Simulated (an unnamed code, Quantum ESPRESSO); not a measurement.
# Thickness dependence of 1T-SiSe2, part 6 of 7

Wanted: polarisability and band edges of 1T-SiSe2, layer by layer.

Quantum ESPRESSO 7.5; plane-wave DFT, PBE, PseudoDojo norm-conserving pseudopotentials; geometry by the unnamed code with PAW datasets.

So far. Step 13 (Potential by pp.x, 2 layers): The slope in the vacuum is 0.100 eV/Å for an applied 0.10 V/Å, as it should be. Step 14 (Bands along a path, 2 layers: no field): Along this path the valence top lies between Γ and M and the conduction bottom at M.

**16. Geometry from the unnamed code, 3 layers**

Level of this step: plane-wave DFT, PBE-D3(BJ), unnamed-code PAW (unnamed code).

System of this step: 1T-SiSe2, 3 layers, AA stacking. The cell holds 9 atoms: 6 Se and 3 Si. Cell: a = 3.510 Å, b = 3.510 Å, c = 29.024 Å, α = 90.0°, β = 90.0°, γ = 120.0°. It derives from SiSe2. Vacuum lies along c.

Contents of input.yaml:

```yaml
crystal:
  lattice:
    - [3.51, 0.0, 0.0]
    - [-1.755, 3.0397491673, 0.0]
    - [0.0, 0.0, 29.0241493342]
  atoms:
    - { symbol: Se, position: [0.6666666667, 0.3333333333, 0.2928595737] }
    - { symbol: Si, position: [0.0, 0.0, 0.3240069082] }
    - { symbol: Se, position: [0.3333333333, 0.6666666667, 0.3551542427] }
    - { symbol: Se, position: [0.6666666667, 0.3333333333, 0.4688526655] }
    - { symbol: Si, position: [0.0, 0.0, 0.5] }
    - { symbol: Se, position: [0.3333333333, 0.6666666667, 0.5311473345] }
    - { symbol: Se, position: [0.6666666667, 0.3333333333, 0.6448457573] }
    - { symbol: Si, position: [0.0, 0.0, 0.6759930918] }
    - { symbol: Se, position: [0.3333333333, 0.6666666667, 0.7071404263] }
kpoints:
  mp_grid: { grid: [12, 12, 1] }
hamiltonian:
  xc: pbe
  dispersion: d3bj
scf:
  occupations: { method: fermi_dirac, width: 0.05 }
  convergence: { dr2_threshold: 1.0e-08 }
efield:
  axis: 3
  dipole_correction: true
  ramp_position: 0.97
  ramp_width: 0.04
relax:
  f_tol: 0.01
  cell: { fix: [c, alpha, beta] }
output:
  write_potential: true
  write_density: true
  volumetric_format: npy
```

Command:

```
$ dft run input.yaml --threads 4 --pin off --max-ram 16384MiB --backend cpu --events-out ev --progress --plain --runs-dir out
```

Numbers of over 12 decimals in the logs are rounded to 6 here.

Output:

```text
[...]
Crystal: 9 atoms, lattice volume = 309.674 Å³
Basis set: ecut = 420 eV, 6007 PW (Γ), exchange–correlation on 48×48×400 points (8 copies of the dense FFT grid, shifted against one another)
Bands: 65, of which v1, the nominal top of the filled ones, is band 54 counted from 1 (53 counted from 0)
Symmetry: 6 space group operations
k-points: 19 of 144 (time reversal used)
[...]
SCF iter   1: F=—  HF=-34716.859185 eV  |F-HF|=—  |Δ(HF+E_count)|=         —  Δρ=3.53e-3  dr2=4.89e-2  ethr=1.77e-3  p=-0.000 e·Å  D=-1.01e-4 V/Å  ΔV_dip=0.00 eV  dr2_dipole=6.44e-7  V_vac-E_F(+/−)=4.14/4.14 eV  ⟨swp⟩=8.8  Hψ=5809  notcnv=0  defer=7
[...]
SCF iter   9: F=-34716.850558 eV  HF=-34716.850558 eV  |F-HF|=3.17e-9  |Δ(HF+E_count)|=   2.96e-8  Δρ=8.29e-7  dr2=4.12e-9  ethr=9.26e-12  p=0.000 e·Å  D=6.40e-7 V/Å  ΔV_dip=-0.00 eV  dr2_dipole=3.72e-11  V_vac-E_F(+/−)=4.35/4.35 eV  ⟨swp⟩=10.6  Hψ=8909  notcnv=0
SCF 1 converged in 9 iterations: F = -34716.850558 eV  dr2 = 4.12e-9
[...]
relax step   1: F+E_penalty+E_count = -34716.85055845 eV  Δ(F+E_penalty+E_count) = +0.000e0 eV  max|allowed force component| = 6.828e0 eV/Å  Δτ_max = 0.0000 Å  P = +22.520 GPa  Ω = 309.674 Å³  fix = [c, alpha, beta]  reactions: c +18.948 GPa  (9 SCF iters, accepted)
Crystal: 9 atoms, lattice volume = 322.292 Å³
Basis set: ecut = 420 eV, 6175 PW (Γ), exchange–correlation on 48×48×400 points (8 copies of the dense FFT grid, shifted against one another)
[...]
SCF iter   9: F=-34724.039800 eV  HF=-34724.039800 eV  |F-HF|=4.44e-10  |Δ(HF+E_count)|=   2.34e-9  Δρ=4.92e-7  dr2=1.06e-9  ethr=9.26e-12  p=0.000 e·Å  D=2.40e-7 V/Å  ΔV_dip=-0.00 eV  dr2_dipole=1.30e-13  V_vac-E_F(+/−)=4.99/4.99 eV  ⟨swp⟩=9.2  Hψ=8207  notcnv=0
SCF 2 converged in 9 iterations: F = -34724.039800 eV  dr2 = 1.06e-9
[...]
relax step   2: F+E_penalty+E_count = -34724.03979994 eV  Δ(F+E_penalty+E_count) = -7.189e0 eV  max|allowed force component| = 3.699e0 eV/Å  Δτ_max = 0.1948 Å  P = +8.777 GPa  Ω = 322.292 Å³  energy of the carried Pulay correction = -9.282e-4 eV  fix = [c, alpha, beta]  reactions: c +12.275 GPa  (9 SCF iters, accepted)
Crystal: 9 atoms, lattice volume = 316.700 Å³
Basis set: ecut = 420 eV, 6103 PW (Γ), exchange–correlation on 48×48×400 points (8 copies of the dense FFT grid, shifted against one another)
[...]
SCF iter   8: F=-34726.854213 eV  HF=-34726.854213 eV  |F-HF|=4.85e-9  |Δ(HF+E_count)|=   3.37e-8  Δρ=9.55e-7  dr2=8.14e-9  ethr=9.26e-12  p=0.000 e·Å  D=3.39e-7 V/Å  ΔV_dip=-0.00 eV  dr2_dipole=4.71e-13  V_vac-E_F(+/−)=5.15/5.15 eV  ⟨swp⟩=8.5  Hψ=8418  notcnv=0
SCF 3 converged in 8 iterations: F = -34726.854213 eV  dr2 = 8.14e-9
[...]
relax step   3: F+E_penalty+E_count = -34726.85421277 eV  Δ(F+E_penalty+E_count) = -2.814e0 eV  max|allowed force component| = 1.622e0 eV/Å  Δτ_max = 0.1945 Å  P = +3.479 GPa  Ω = 316.700 Å³  energy of the carried Pulay correction = -5.214e-4 eV  fix = [c, alpha, beta]  reactions: c +7.482 GPa  (8 SCF iters, accepted)
[... from here on, the SCF cycles and remarks between the steps are left out ...]
relax step   4: F+E_penalty+E_count = -34727.36134349 eV  Δ(F+E_penalty+E_count) = -5.071e-1 eV  max|allowed force component| = 2.630e-1 eV/Å  Δτ_max = 0.1951 Å  P = +1.538 GPa  Ω = 310.441 Å³  energy of the carried Pulay correction = -5.749e-5 eV  fix = [c, alpha, beta]  reactions: c +3.587 GPa  (8 SCF iters, accepted)
relax step   5: F+E_penalty+E_count = -34727.56590878 eV  Δ(F+E_penalty+E_count) = -2.046e-1 eV  max|allowed force component| = 1.948e-1 eV/Å  Δτ_max = 0.1950 Å  P = +0.592 GPa  Ω = 310.746 Å³  energy of the carried Pulay correction = -8.034e-5 eV  fix = [c, alpha, beta]  reactions: c +2.391 GPa  (10 SCF iters, accepted)
relax step   6: F+E_penalty+E_count = -34727.70121972 eV  Δ(F+E_penalty+E_count) = -1.353e-1 eV  max|allowed force component| = 1.780e-1 eV/Å  Δτ_max = 0.1951 Å  P = +0.190 GPa  Ω = 307.903 Å³  energy of the carried Pulay correction = +1.333e-4 eV  fix = [c, alpha, beta]  reactions: c +1.296 GPa  (9 SCF iters, accepted)
relax step   7: F+E_penalty+E_count = -34727.78569012 eV  Δ(F+E_penalty+E_count) = -8.447e-2 eV  max|allowed force component| = 7.526e-2 eV/Å  Δτ_max = 0.1961 Å  P = +0.175 GPa  Ω = 304.714 Å³  energy of the carried Pulay correction = +3.753e-4 eV  fix = [c, alpha, beta]  reactions: c +0.669 GPa  (10 SCF iters, accepted)
relax step   8: F+E_penalty+E_count = -34727.81750178 eV  Δ(F+E_penalty+E_count) = -3.181e-2 eV  max|allowed force component| = 5.710e-2 eV/Å  Δτ_max = 0.1846 Å  P = +0.206 GPa  Ω = 302.392 Å³  energy of the carried Pulay correction = +5.530e-4 eV  fix = [c, alpha, beta]  reactions: c +0.193 GPa  (9 SCF iters, accepted)
relax step   9: F+E_penalty+E_count = -34727.82123910 eV  Δ(F+E_penalty+E_count) = -3.737e-3 eV  max|allowed force component| = 2.353e-2 eV/Å  Δτ_max = 0.0612 Å  P = +0.156 GPa  Ω = 302.460 Å³  energy of the carried Pulay correction = +5.478e-4 eV  fix = [c, alpha, beta]  reactions: c +0.121 GPa  (9 SCF iters, accepted)
relax step  10: F+E_penalty+E_count = -34727.82205085 eV  Δ(F+E_penalty+E_count) = -8.118e-4 eV  max|allowed force component| = 1.325e-2 eV/Å  Δτ_max = 0.0269 Å  P = -0.000 GPa  Ω = 303.262 Å³  energy of the carried Pulay correction = +4.862e-4 eV  fix = [c, alpha, beta]  reactions: c +0.030 GPa  (9 SCF iters, accepted)
relax step  11: F+E_penalty+E_count = -34727.82208755 eV  Δ(F+E_penalty+E_count) = -3.670e-5 eV  max|allowed force component| = 8.259e-3 eV/Å  Δτ_max = 0.0113 Å  P = -0.011 GPa  Ω = 303.048 Å³  energy of the carried Pulay correction = +5.027e-4 eV  fix = [c, alpha, beta]  reactions: c -0.047 GPa  (8 SCF iters, accepted)
[...]
SCF iter   3: F=-34727.821776 eV  HF=-34727.821776 eV  |F-HF|=9.09e-10  |Δ(HF+E_count)|=   4.05e-8  Δρ=1.92e-6  dr2=5.38e-9  ethr=9.26e-12  p=0.000 e·Å  D=2.99e-6 V/Å  ΔV_dip=-0.00 eV  dr2_dipole=1.65e-9  V_vac-E_F(+/−)=5.31/5.31 eV  ⟨swp⟩=10.5  Hψ=8599  notcnv=0
SCF 12 converged in 3 iterations: F = -34727.821776 eV  dr2 = 5.38e-9
relax step  12: F+E_penalty+E_count = -34727.82177575 eV  Δ(F+E_penalty+E_count) = +3.118e-4 eV  max|allowed force component| = 8.242e-3 eV/Å  Δτ_max = 0.0000 Å  P = -0.016 GPa  Ω = 303.048 Å³  fix = [c, alpha, beta]  reactions: c -0.052 GPa  stress off target by 2.54e-3 GPa on what of the cell is left free  SCF on the basis re-selected at this cell (its energy is not comparable with the rows above)  (3 SCF iters)
[...]
WARN: The output density's exchange-correlation potential varies sharply where the density is thin. Do not read a vacuum level from v_tot or v_xc, or from such a field of the output density. On a cell that repeats whose density bears no net charge and no dipole along the vacuum's axis use v_es (v_loc + v_h of the components); under efield.dipole_correction with no amplitude use v_es + v_field, which holds any externa [...]
SCF converged after 3 iterations
Free energy (F): -34727.821776 eV
[...]
Internal energy: -34727.820666 eV  (E = F + TS)
E sigma→0 (E₀):  -34727.821221 eV
Entropy (-TS):   -0.001109 eV (-0.123 meV/atom)
Fermi energy:    3.379884 eV
Dipole field:    D = -0.000041 V/Å  (p = -0.000069 e·Å, saw-weighted, corrected)
Work function:   Φ+ = 5.3151 eV   Φ− = 5.3139 eV
[...]
--- Forces (eV/Å), atoms counted from 1 ---
  atom   1  Se     0.00000000    -0.00000000     0.00757139
  atom   2  Si    -0.00000000     0.00000000     0.00128796
  atom   3  Se     0.00000000     0.00000000    -0.00824044
  atom   4  Se     0.00000000    -0.00000000     0.00639455
  atom   5  Si     0.00000000    -0.00000000     0.00000873
  atom   6  Se     0.00000000     0.00000000    -0.00636247
  atom   7  Se     0.00000000    -0.00000000     0.00818624
  atom   8  Si     0.00000000    -0.00000000    -0.00125945
  atom   9  Se     0.00000000     0.00000000    -0.00757403
  max |Σ_I F_I| component: 1.25e-5 eV/Å
--- Stress (GPa, compression-positive) ---
        0.002539      -0.000000       0.000000
        0.000000       0.002539       0.000000
        0.000000       0.000000      -0.051608
  P = ⅓ Tr σ = -0.0155 GPa (-0.155 kbar)
--- Band table (eV; the first three rows and the last of 19) ---
  k-point 0: bands = [... 50 lower, 2.8002, 2.8002, 2.8209, 2.8209, 5.3019, 5.6647, 6.0074, 6.7133, ... 7 higher]
  k-point 1: bands = [... 50 lower, 2.6278, 3.0167, 3.0709, 3.1000, 5.9295, 6.1277, 6.2755, 7.0568, ... 7 higher]
  k-point 2: bands = [... 50 lower, 2.5696, 3.0245, 3.1033, 3.1571, 5.7083, 5.8652, 6.0043, 7.2310, ... 7 higher]
  k-point 18: bands = [... 50 lower, 1.7614, 1.7614, 2.1440, 2.1441, 4.6346, 5.0617, 5.5178, 7.9882, ... 7 higher]
--- Relaxed structure (11 steps of the walk, 11 accepted, 1 SCFs on fresh bases) ---
[...]
cell:  # Å, volume = 303.0477 Å³
    - [3.472246, 0, 0]
    - [-1.736123, 3.007053, 0]
    - [0, 0, 29.0241493342]
  atoms:
    - { symbol: Se, position: [0.666667, 0.333333, 0.242800] }
    - { symbol: Si, position: [-3.3566162492057813e-17, 0, 0.292343] }
    - { symbol: Se, position: [0.333333, 0.666667, 0.341837] }
    - { symbol: Se, position: [0.666667, 0.333333, 0.450530] }
    - { symbol: Si, position: [0, 0, 0.499999] }
    - { symbol: Se, position: [0.333333, 0.666667, 0.549468] }
    - { symbol: Se, position: [0.666667, 0.333333, 0.658164] }
    - { symbol: Si, position: [3.3567129826236383e-17, 0, 0.707658] }
    - { symbol: Se, position: [0.333333, 0.666667, 0.757200] }
```

Wall time 2.4 min (4 threads of Arm Neoverse V1, shared host); peak memory 0.88 GiB; 9.2 min of CPU time.

The steps of the relaxation:

```csv
step,energy less that of the first step (eV),largest force component (eV/Å),pressure (GPa),volume (Å³)
1,0.0000,6.8280,22.52,309.67
2,-7.1892,3.6986,8.78,322.29
3,-10.0037,1.6215,3.48,316.70
4,-10.5108,0.2630,1.54,310.44
5,-10.7154,0.1948,0.59,310.75
6,-10.8507,0.1780,0.19,307.90
7,-10.9351,0.0753,0.18,304.71
8,-10.9669,0.0571,0.21,302.39
9,-10.9707,0.0235,0.16,302.46
10,-10.9715,0.0132,0.00,303.26
11,-10.9715,0.0083,-0.01,303.05
12*,-10.9712,0.0082,-0.02,303.05
```

Relaxation steps marked * repeat the geometry before them on a plane-wave basis chosen anew for their cell, so energy and pressure can jump there.

Forces are held to the 6 operations that the run works with; a distortion that breaks them can't arise in this run.

```csv
cell as run,before,after,change
a (Å),3.510,3.472,-1.1 %
b (Å),3.510,3.472,-1.1 %
```

The atoms that moved most (Å, along periodic axes as changes of fractional coordinates times the final cell, across vacuum about the mean position):

```csv
atom,dx,dy,dz,length
Se9,0.000,0.000,1.453,1.453
Se1,0.000,0.000,-1.453,1.453
Si8,0.000,0.000,0.919,0.919
Si2,0.000,0.000,-0.919,0.919
Se4,0.000,0.000,-0.532,0.532
Se6,0.000,0.000,0.532,0.532
Se7,0.000,0.000,0.387,0.387
Se3,0.000,0.000,-0.387,0.387
```

Final coordinates:

```cif
data_structure
_symmetry_space_group_name_H-M 'P 1'
_symmetry_Int_Tables_number 1
_cell_length_a 3.4722
_cell_length_b 3.4722
_cell_length_c 29.0241
_cell_angle_alpha 90.000
_cell_angle_beta 90.000
_cell_angle_gamma 120.000
_cell_volume 303.05
loop_
_atom_site_label
_atom_site_type_symbol
_atom_site_fract_x
_atom_site_fract_y
_atom_site_fract_z
_atom_site_occupancy
Se1 Se 0.66667 0.33333 0.24280 1
Si2 Si 0.00000 0.00000 0.29234 1
Se3 Se 0.33333 0.66667 0.34184 1
Se4 Se 0.66667 0.33333 0.45053 1
Si5 Si 0.00000 0.00000 0.50000 1
Se6 Se 0.33333 0.66667 0.54947 1
Se7 Se 0.66667 0.33333 0.65816 1
Si8 Si 0.00000 0.00000 0.70766 1
Se9 Se 0.33333 0.66667 0.75720 1
```

Read from the output:

| Property | Result |
| --- | --- |
| free energy | -34727.8218 eV |
| energy at zero smearing | -34727.8212 eV |
| smearing term TS | 0.001109 eV |
| Fermi energy | 3.380 eV |
| gap by band count | 0.4012 eV |
| dipole along the normal | -6.93e-5 e·Å |
| vacuum level at the upper face over a Fermi level inside the gap | 5.315 eV |
| vacuum level at the lower face over a Fermi level inside the gap | 5.314 eV |

**17. SCF with pw.x, 3 layers: no field**

Level of this step: plane-wave DFT, PBE, PseudoDojo norm-conserving pseudopotentials (Quantum ESPRESSO 7.5).

Contents of n3.f0.in:

```
&control
  prefix = 'n3.f0'
  outdir = './out'
  pseudo_dir = './pseudo'
  calculation = 'scf'
  tprnfor = .true.
  tefield = .true.
  dipfield = .true.
/
&system
  ibrav = 0
  nat = 9
  ntyp = 2
  ecutwfc = 78
  ecutrho = 312
  occupations = 'smearing'
  smearing = 'fd'
  degauss = 0.004
  edir = 3
  emaxpos = 0.97
  eopreg = 0.04
  eamp = 0.0
  nbnd = 58
/
&electrons
  conv_thr = 1e-09
  mixing_beta = 0.4
  electron_maxstep = 120
  mixing_mode = 'plain'
/
ATOMIC_SPECIES
  Se  78.9710  Se.dojo-sr-pbe-0.4.1-standard.upf
  Si  28.0850  Si.dojo-sr-pbe-0.4.1-standard.upf
CELL_PARAMETERS angstrom
  3.47224577030501 -0.00000000000000 -0.00000000000000
  -1.73612288515251 3.00705304526721 0.00000000000000
  -0.00000000000000 -0.00000000000000 29.02414933420000
ATOMIC_POSITIONS crystal
  Se  0.666666666667 0.333333333333 0.242800487394
  Si  -0.000000000000 0.000000000000 0.292342621358
  Se  0.333333333333 0.666666666667 0.341837409526
  Se  0.666666666667 0.333333333333 0.450529811420
  Si  -0.000000000000 -0.000000000000 0.499998976229
  Se  0.333333333333 0.666666666667 0.549468286854
  Se  0.666666666667 0.333333333333 0.658163623282
  Si  0.000000000000 -0.000000000000 0.707658291167
  Se  0.333333333333 0.666666666667 0.757200492771
K_POINTS automatic
  12 12 1 0 0 0
```

Command:

```
$ OMP_NUM_THREADS=1 mpirun -n 4 pw.x -nk 4 -in n3.f0.in > n3.f0.out
```

Output:

```text
[banner, memory and clock lines left out]
Program PWSCF v.7.5 starts
[...]
number of electrons       =       108.00
     number of Kohn-Sham states=           58
     kinetic-energy cutoff     =      78.0000  Ry
     charge density cutoff     =     312.0000  Ry
[...]
number of k points=    74  Fermi-Dirac smearing, width (Ry)=  0.0040
[...]
Dense  grid:   190521 G-vectors     FFT dimensions: (  40,  40, 320)
[...]
negative rho (up, down):  2.632E-06 0.000E+00
[...]
Starting wfcs are   66 randomized atomic wfcs
[...]
negative rho (up, down):  5.523E-07 0.000E+00
[...]
estimated scf accuracy    <       0.12218433 Ry
[...]
negative rho (up, down):  1.688E-08 0.000E+00
[...]
estimated scf accuracy    <       0.02865938 Ry
[...]
estimated scf accuracy    <       0.00598936 Ry
[...]
estimated scf accuracy    <       0.00760550 Ry
[...]
estimated scf accuracy    <       0.00018344 Ry
[...]
estimated scf accuracy    <       0.00009025 Ry
[...]
estimated scf accuracy    <       0.00001003 Ry
[...]
estimated scf accuracy    <       0.00005365 Ry
[...]
estimated scf accuracy    <       0.00001287 Ry
[...]
estimated scf accuracy    <       0.00000068 Ry
[...]
estimated scf accuracy    <       0.00000018 Ry
[...]
estimated scf accuracy    <       0.00000003 Ry
[...]
estimated scf accuracy    <          3.2E-09 Ry
[...]
Total length         52.6538 bohr
[...]
estimated scf accuracy    <          1.3E-09 Ry
[...]
Computed dipole along edir(3) :
        Dipole               -0.0000 Ry au,         -0.0000 Debye
        Dipole field         -0.0000 Ry au,
        Potential amp.        0.0000 Ry
        Total length         52.6538 bohr
[...]
the Fermi energy is     3.6449 ev
!    total energy              =   -1480.42803102 Ry
     estimated scf accuracy    <          1.6E-10 Ry
     smearing contrib. (-TS)   =      -0.00012213 Ry
     internal energy E=F+TS    =   -1480.42790889 Ry
[...]
one-electron contribution =   -6260.18945756 Ry
     hartree contribution      =    3136.49297566 Ry
     xc contribution           =    -300.15853320 Ry
     ewald contribution        =    1943.42710620 Ry
     electric field correction =       0.00000000 Ry
     convergence has been achieved in  15 iterations
[...]
Total force =     0.006419     Total SCF correction =     0.000085
[...]
```

This step gave:

| Property | Result |
| --- | --- |
| free energy | -20142.2495 eV |
| energy at zero smearing | -20142.2486 eV |
| Fermi energy | 3.645 eV |
| dipole along the normal | 0 e·Å |
| valence top, on the run's zero | 3.419 eV |
| conduction bottom, on the run's zero | 3.821 eV |
| gap by band count | 0.4025 eV |

**18. Electrostatic potential, 3 layers**

Contents of n3.f0.pot.in:

```
&inputpp
  prefix = 'n3.f0'
  outdir = './out'
  filplot = 'n3.f0.pot.dat'
  plot_num = 11
/
```

Command:

```
$ OMP_NUM_THREADS=1 mpirun -n 4 pp.x -in n3.f0.pot.in > n3.f0.pot.out
```

This step gave:

| Item | Value |
| --- | --- |
| slope of the potential above | 1.64e-4 eV/Å |
| upper vacuum line continued to the top atoms, over the valence top | 5.558 eV |
| slope of the potential below | -8.19e-5 eV/Å |
| lower vacuum line continued to the bottom atoms, over the valence top | 5.559 eV |
| vacuum level at the upper face over the valence top of the mesh | 5.559 eV |
| vacuum level at the lower face over the valence top of the mesh | 5.559 eV |

**19. Ground state, 3 layers: field 0.1 V/Å**

n3.f1.in, as its differences from the input of step 17:

```diff
@@ -1,3 +1,3 @@
 &control
-  prefix = 'n3.f0'
+  prefix = 'n3.f1'
   outdir = './out'
@@ -21,3 +21,3 @@
   eopreg = 0.04
-  eamp = 0.0
+  eamp = 0.00194469
   nbnd = 58
@@ -29,2 +29,3 @@
   mixing_mode = 'plain'
+  startingpot = 'file'
 /
```

Command:

```
$ cp -r out/n3.f0.save out/n3.f1.save
$ OMP_NUM_THREADS=1 mpirun -n 4 pw.x -nk 4 -in n3.f1.in > n3.f1.out
```

Output:

```text
[banner, memory and clock lines left out]
Program PWSCF v.7.5 starts
[...]
number of electrons       =       108.00
     number of Kohn-Sham states=           58
     kinetic-energy cutoff     =      78.0000  Ry
     charge density cutoff     =     312.0000  Ry
[...]
number of k points=    74  Fermi-Dirac smearing, width (Ry)=  0.0040
[...]
Dense  grid:   190521 G-vectors     FFT dimensions: (  40,  40, 320)
     The initial density is read from file :
[...]
Starting wfcs are   66 randomized atomic wfcs
[...]
estimated scf accuracy    <       0.47510745 Ry
[...]
estimated scf accuracy    <    1414.94551823 Ry
[...]
estimated scf accuracy    <       0.16723305 Ry
[...]
estimated scf accuracy    <       0.07149626 Ry
[...]
estimated scf accuracy    <       0.03910353 Ry
[...]
estimated scf accuracy    <       0.03696978 Ry
[...]
estimated scf accuracy    <       0.02875027 Ry
[...]
estimated scf accuracy    <       0.01974451 Ry
[...]
estimated scf accuracy    <       0.01396781 Ry
[...]
estimated scf accuracy    <       0.01126172 Ry
[...]
negative rho (up, down):  1.802E-05 0.000E+00
[...]
estimated scf accuracy    <       0.00215915 Ry
[...]
negative rho (up, down):  3.168E-06 0.000E+00
[...]
estimated scf accuracy    <       0.00039056 Ry
[...]
negative rho (up, down):  9.917E-06 0.000E+00
[...]
estimated scf accuracy    <       0.00094490 Ry
[...]
estimated scf accuracy    <       0.00057057 Ry
[...]
estimated scf accuracy    <       0.00150102 Ry
[...]
estimated scf accuracy    <       0.00059236 Ry
[...]
negative rho (up, down):  1.679E-05 0.000E+00
[...]
estimated scf accuracy    <       0.00008381 Ry
[...]
estimated scf accuracy    <       0.00006418 Ry
[...]
estimated scf accuracy    <       0.00002464 Ry
[...]
estimated scf accuracy    <       0.00000740 Ry
[...]
estimated scf accuracy    <       0.00000003 Ry
[...]
estimated scf accuracy    <       0.00000021 Ry
[...]
estimated scf accuracy    <       0.00000004 Ry
[...]
estimated scf accuracy    <       0.00000004 Ry
[...]
estimated scf accuracy    <          3.0E-09 Ry
[...]
Computed dipole along edir(3) :
        Dipole                0.1756 Ry au,          0.4462 Debye
        Dipole field          0.0011 Ry au,
        E field amplitude [Ha a.u.]:  1.9447E-03
        Potential amp.        0.0912 Ry
        Total length         52.6538 bohr
[...]
the Fermi energy is     3.6587 ev
!    total energy              =   -1480.42837213 Ry
     estimated scf accuracy    <          3.1E-10 Ry
     smearing contrib. (-TS)   =      -0.00014507 Ry
     internal energy E=F+TS    =   -1480.42822705 Ry
[...]
one-electron contribution =   -6260.18651455 Ry
     hartree contribution      =    3136.49009539 Ry
     xc contribution           =    -300.15842067 Ry
     ewald contribution        =    1943.42710620 Ry
     electric field correction =      -0.00049342 Ry
     convergence has been achieved in  26 iterations
[...]
Total force =     0.006613     Total SCF correction =     0.000123
[...]
```

Numbers from this step:

- free energy: -20142.2541 eV
- energy at zero smearing: -20142.2531 eV
- Fermi energy: 3.659 eV
- dipole along the normal: 0.09290 e·Å
- valence top, on the run's zero: 3.455 eV
- conduction bottom, on the run's zero: 3.807 eV
- gap by band count: 0.3514 eV

(Part 6 of 7 ends here.)

[Logs are printed without paths, hosts, clocks, repeated set-up lines and the standing remarks that a program may print on its own settings, such as how far it seeks lower states.]

[Hosts, paths, dates, database ids (printed as entryN), source tags and the programs' standing remarks are cut or masked in the printed files.]

[Maps of the electrostatic potential energy from the unnamed code leave out the sawtooth potential of an applied field or a dipole correction, so their vacuum need not be flat; planar profiles and work functions include it.]
